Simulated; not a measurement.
# One crystal, many levels of theory: SnSSe/SnSSe (1T multilayer), part 2 of 2

Aim: the gap of SnSSe/SnSSe (1T multilayer) at several levels of theory on one structure, with the time that each takes.

Density functionals, hybrids and G0W0, plane waves, PAW. Known limits of the many-body steps: finite bands, screening cutoff and k mesh; no spin-orbit coupling in G0W0; screening cutoff under 40 eV in some runs.

So far. Step 2 (PBE on the 6×6×1 mesh): Over mesh and path the gap is 0.812 eV, from k = (0.050, 0.000, 0.000) to k = (0.500, 0.000, 0.000). The least direct gap found is 1.180 eV, at k = (0.500, 0.000, 0.000). Step 3 (PBE+SOC on the 6×6×1 mesh): Over mesh and listed points the gap is 0.679 eV, from k = Γ to k = (0.500, 0.000, 0.000). The least direct gap found is 1.179 eV, at k = (0.500, 0.000, 0.000). PBE+SOC against PBE: 0.679 − 0.812 = −0.133 eV.

## (4) HSE06 on the 6×6×1 mesh

HSE06 mixes in a quarter of exact exchange at short range.

This step: DFT, HSE06, plane waves, PAW; PAW set soft_1.

input.yaml reads:

```yaml
crystal:
  lattice:
    - [3.7538107982, 0.0, 0.0]
    - [-1.8769053991, 3.2508955122, 0.0]
    - [0.0, 0.0, 41.2]
  atoms:
    - { symbol: Sn, position: [0.0, 0.0, 0.4302469674] }
    - { symbol: S, position: [0.3333333333, 0.6666666667, 0.4656831609] }
    - { symbol: Se, position: [0.6666666667, 0.3333333333, 0.391043092] }
    - { symbol: Sn, position: [0.0, 0.0, 0.5735173922] }
    - { symbol: S, position: [0.3333333333, 0.6666666667, 0.608956908] }
    - { symbol: Se, position: [0.6666666667, 0.3333333333, 0.5343560143] }
  periodic: [true, true, false]
kpoints:
  mp_grid: { grid: [6, 6, 1] }
  band_path:
    path:
      - [0.0, 0.0, 0.0]
      - [0.5, 0.0, 0.0]
      - [0.3333333333, 0.3333333333, 0.0]
      - [0.05, 0.0, 0.0]
    npoints: 1
hamiltonian:
  xc: hse06
  pseudopotentials: { kind: paw, paw: { folder: soft_1 } }
scf:
  occupations: { method: fixed }
  n_extra_bands: 6
output:
  eigenvalues: true
```

On the command line:

```bash
$ dft run input.yaml --threads 4 --pin off --max-ram 17510MiB --backend cpu --events-out ev --progress --plain --runs-dir out
```

Numbers of over 12 decimals in the logs are rounded to 6 here.

Log:

```text
[...]
davidson cushion auto → on  (no smearing: the cushion is to keep the highest requested band from converging to the state above it; pin scf.eigensolver.cushion to override)
Crystal: 6 atoms, lattice volume = 502.774 Å³
Basis set: ecut = 420 eV, 9893 PW (Γ)
Bands: 42, of which v1, the nominal top of the filled ones, is band 36 counted from 1 (35 counted from 0)
Symmetry: 6 space group operations
[...]
k-points: 7 of 36 (time reversal used)
[...]
k-point 0: bands = [... 32 lower, -6.8661, -6.8661, -6.6542, -6.6542, -4.4805, -3.6553, -2.7218, -2.4102, ... 2 higher]
  k-point 1: bands = [... 32 lower, -7.9774, -7.1789, -6.9741, -6.7078, -3.7753, -3.4131, -1.9131, -1.4943, ... 2 higher]
  k-point 2: bands = [... 32 lower, -7.9464, -7.3680, -7.2723, -6.9404, -4.7232, -4.2948, -1.6607, -1.3171, ... 2 higher]
  k-point 6: bands = [... 32 lower, -8.3120, -8.1002, -7.5150, -7.3432, -4.3334, -3.5823, -0.7622, -0.6123, ... 2 higher]
  the weakly bound empty levels are not read free of the cell's end (exact_exchange)
[key lines of the parts left out:]
Free energy (F): -24805.190028 eV
Fermi energy:    -6.654213 eV
```

Wall time 4.8 min (4 threads of Arm Neoverse V1, shared host); peak memory 9.1 GiB.

This step gave:

| Property | Result |
| --- | --- |
| gap | 1.470 eV |
| valence top at | k = (0.050, 0.000, 0.000) |
| conduction bottom at | M |
| least direct gap | 1.884 eV |
| ionisation potential (top face) | 6.940 eV |
| electron affinity (top face) | 5.470 eV |
| exact-exchange fraction | 0.25 |

Over mesh and listed points the gap is 1.470 eV, from k = (0.050, 0.000, 0.000) to k = (0.500, 0.000, 0.000). The least direct gap found is 1.884 eV, at k = (0.500, 0.000, 0.000). HSE06 against PBE: 1.470 − 0.812 = +0.658 eV, with the same mesh, files and cutoff, and both edges at the same k points. The program's warnings for this run: metallic iterate.

## (5) G0W0@PBE, 6×6×1 mesh, 598 empty bands, screening to 65 eV, PAW set soft_1 files

G0W0 replaces the xc potential by a self-energy built once from the orbitals of the start. Levels are corrected in the window of bands that the input names, at points of the mesh.

This step: G0W0 on PBE, plane waves, PAW; PAW set soft_1.

input.yaml, as its differences from that of step 4:

```diff
@@ -15,11 +15,4 @@
   mp_grid: { grid: [6, 6, 1] }
-  band_path:
-    path:
-      - [0.0, 0.0, 0.0]
-      - [0.5, 0.0, 0.0]
-      - [0.3333333333, 0.3333333333, 0.0]
-      - [0.05, 0.0, 0.0]
-    npoints: 1
 hamiltonian:
-  xc: hse06
+  xc: pbe
   pseudopotentials: { kind: paw, paw: { folder: soft_1 } }
@@ -27,4 +20,8 @@
   occupations: { method: fixed }
-  n_extra_bands: 6
-output:
-  eigenvalues: true
+  convergence: { dr2_threshold: 1.0e-10 }
+gw:
+  n_empty_bands: 598
+  ecut_chi: 65.0
+  qp_bands: [v2, c2]
+  qp_kpoints: band_edges
+  screening: { model: contour_deformation }
```

Log:

```text
[...]
Crystal: 6 atoms, lattice volume = 502.774 Å³
Basis set: ecut = 420 eV, 9893 PW (Γ)
Bands: 44, of which v1, the nominal top of the filled ones, is band 36 counted from 1 (35 counted from 0)
Symmetry: 6 space group operations
[...]
k-points: 7 of 36 (time reversal used)
[...]
1    38     -3.6980   -11.8399    -3.2723   -15.7434  0.7320    -3.0518    -3.0668  root
[...]
6    35     -6.8464   -17.5356     2.2725   -14.8793  0.7010    -7.2368    -7.2302  root
     6    36     -6.7220   -17.4052     2.0138   -15.0059  0.7144    -7.1138    -7.1075  root
     6    37     -4.5349   -10.8861    -3.0425   -14.4782  0.7411    -3.9756    -3.9853  root
     6    38     -3.8686   -11.4717    -3.3762   -15.4769  0.7235    -3.2170    -3.2396  root
[key lines of the parts left out:]
SCF converged after 16 iterations
Free energy (F): -24792.876062 eV
Fermi energy:    -6.116154 eV
```

Elapsed: 19 min, on 4 threads; peak memory 8.1 GiB.

This step gave:

```yaml
bands_summed: 634
plane_waves_in_the_screening_matrix: 637
g0w0_gap_over_the_corrected_points: 1.632 eV
k_of_the_valence_top: 0, 0, 0
k_of_the_conduction_bottom: 0, -0.5, 0
starting_gap_on_the_mesh: 0.8123 eV
z_at_the_valence_top: 0.7273
z_at_the_conduction_bottom: 0.7498
least_direct_g0w0_gap_over_the_corrected_points: 2.007 eV
```

Over 6 of 7 irreducible mesh points the G0W0 gap is 1.632 eV, from k = Γ to k = (0.000, -0.500, 0.000). The PBE gap of this run on the mesh is 0.812 eV. The two states that bound the G0W0 gap lie that far apart at the start, so the correction of the gap is 1.632 − 0.812 = +0.820 eV. The program's warnings for this run: metallic iterate.

## (6) The ladder

Each gap is the least one over the points named; times are wall times on shared hosts, not benchmarks. A G0W0 time includes the run's own self-consistent start. Runs with listed points see these and the mesh alone, so an edge that moves elsewhere is missed. Rows marked * are further runs, not shown as steps, whose inputs differ from the G0W0 step on the same start in the columns given; solver thresholds can differ too. Symmetry makes (0.500, 0.000, 0.000) and (0.000, -0.500, 0.000) one point.

| level | mesh | files, cutoff | bands summed, screening | points | gap (eV) | valence top | conduction bottom | least direct gap (eV) | time |
| --- | --- | --- | --- | --- | --- | --- | --- | --- | --- |
| PBE | 6×6×1 | soft_1 PAW, 420 eV | - | mesh and path | 0.812 | (0.050, 0.000, 0.000) | (0.500, 0.000, 0.000) | 1.180 | 17 s |
| PBE+SOC | 6×6×1 | soft_1 PAW, 420 eV | - | mesh and listed points | 0.679 | Γ | (0.500, 0.000, 0.000) | 1.179 | 62 s |
| HSE06 | 6×6×1 | soft_1 PAW, 420 eV | - | mesh and listed points | 1.470 | (0.050, 0.000, 0.000) | (0.500, 0.000, 0.000) | 1.884 | 4.8 min |
| G0W0@PBE* | 6×6×1 | soft_1 PAW, 420 eV | 282, 36 eV | 6 of 7 irreducible mesh points | 1.612 | Γ | (0.000, -0.500, 0.000) | 2.011 | 3.2 min |
| G0W0@PBE | 6×6×1 | soft_1 PAW, 420 eV | 634, 65 eV | 6 of 7 irreducible mesh points | 1.632 | Γ | (0.000, -0.500, 0.000) | 2.007 | 19 min |

## (7) What came out

| Quantity | Value |
| --- | --- |
| PBE, over mesh and path | 0.812 eV |
| PBE+SOC, over mesh and listed points | 0.679 eV |
| HSE06, over mesh and listed points | 1.470 eV |
| G0W0@PBE (634 bands, 6×6×1), over 6 of 7 irreducible mesh points | 1.632 eV |
| known limits | finite bands, screening cutoff and k mesh; no spin-orbit coupling in G0W0; screening cutoff under 40 eV in some runs |

What this shows: The rows run from 0.679 eV (PBE+SOC) to 1.632 eV (G0W0@PBE (634 bands, 6×6×1)). They differ in bands and screening cutoff of G0W0 and the points over which the gap was sought as well as in level, so only pairs that share these are like for like. HSE06 against PBE: 1.470 − 0.812 = +0.658 eV, with the same mesh, files and cutoff, and both edges at the same k points. G0W0@PBE (634 bands, 6×6×1) moves the gap of its own start on the mesh by 1.632 − 0.812 = +0.820 eV, between the same two levels. Over mesh and path, PBE puts the valence top at k = (0.050, 0.000, 0.000), which is no corrected point. The start's gap on the mesh of the G0W0 run, 0.812 eV, is no wider than the 0.812 eV found there, so it is not shown that this mesh misses an edge. Levels at other points were not corrected, so a lower G0W0 gap elsewhere in the zone is not ruled out. What spin-orbit coupling does to the G0W0 levels was not computed, so no sum with the G0W0 gap is formed. For G0W0@PBE: from 282 bands and 36 eV to 634 bands and 65 eV the gap moves by 1.632 − 1.612 = +0.020 eV; bands and screening cutoff rise together, so their parts are not told apart. Two runs can't test a law of convergence, so the limit is not known. For G0W0@PBE (634 bands, 6×6×1): the program's warnings for this run: metallic iterate. For the further run with 282 bands on the 6×6×1 mesh, the program warns: metallic iterate. The G0W0 runs are scalar-relativistic. No pair of G0W0 runs that differ in the mesh alone is shown (6×6×1 is a supercell whose nearest images lie 23 Å apart), so the error from the mesh is not known here. G0W0 is shown with one set of atomic data (soft_1 PAW), so the error from the files is not known here. A screening cutoff under 40 eV is crude: G0W0@PBE with 282 bands at 36 eV.

[Paths, hosts, dates, memory and timing lines, banners, echoed tables and standing remarks are left out of the program output.]

[Logs are printed without paths, hosts, clocks, repeated set-up lines and the standing remarks that a program may print on its own settings, such as how far it seeks lower states.]

[Runs of the session that timed out or met a known fault of the program may be left out.]

[Cells called generated may have been cut or substituted from an entry of the Crystallography Open Database or the Materials Project.]

[Hosts, paths, dates, database ids (printed as entryN), source tags and the programs' standing remarks are cut or masked in the printed files.]
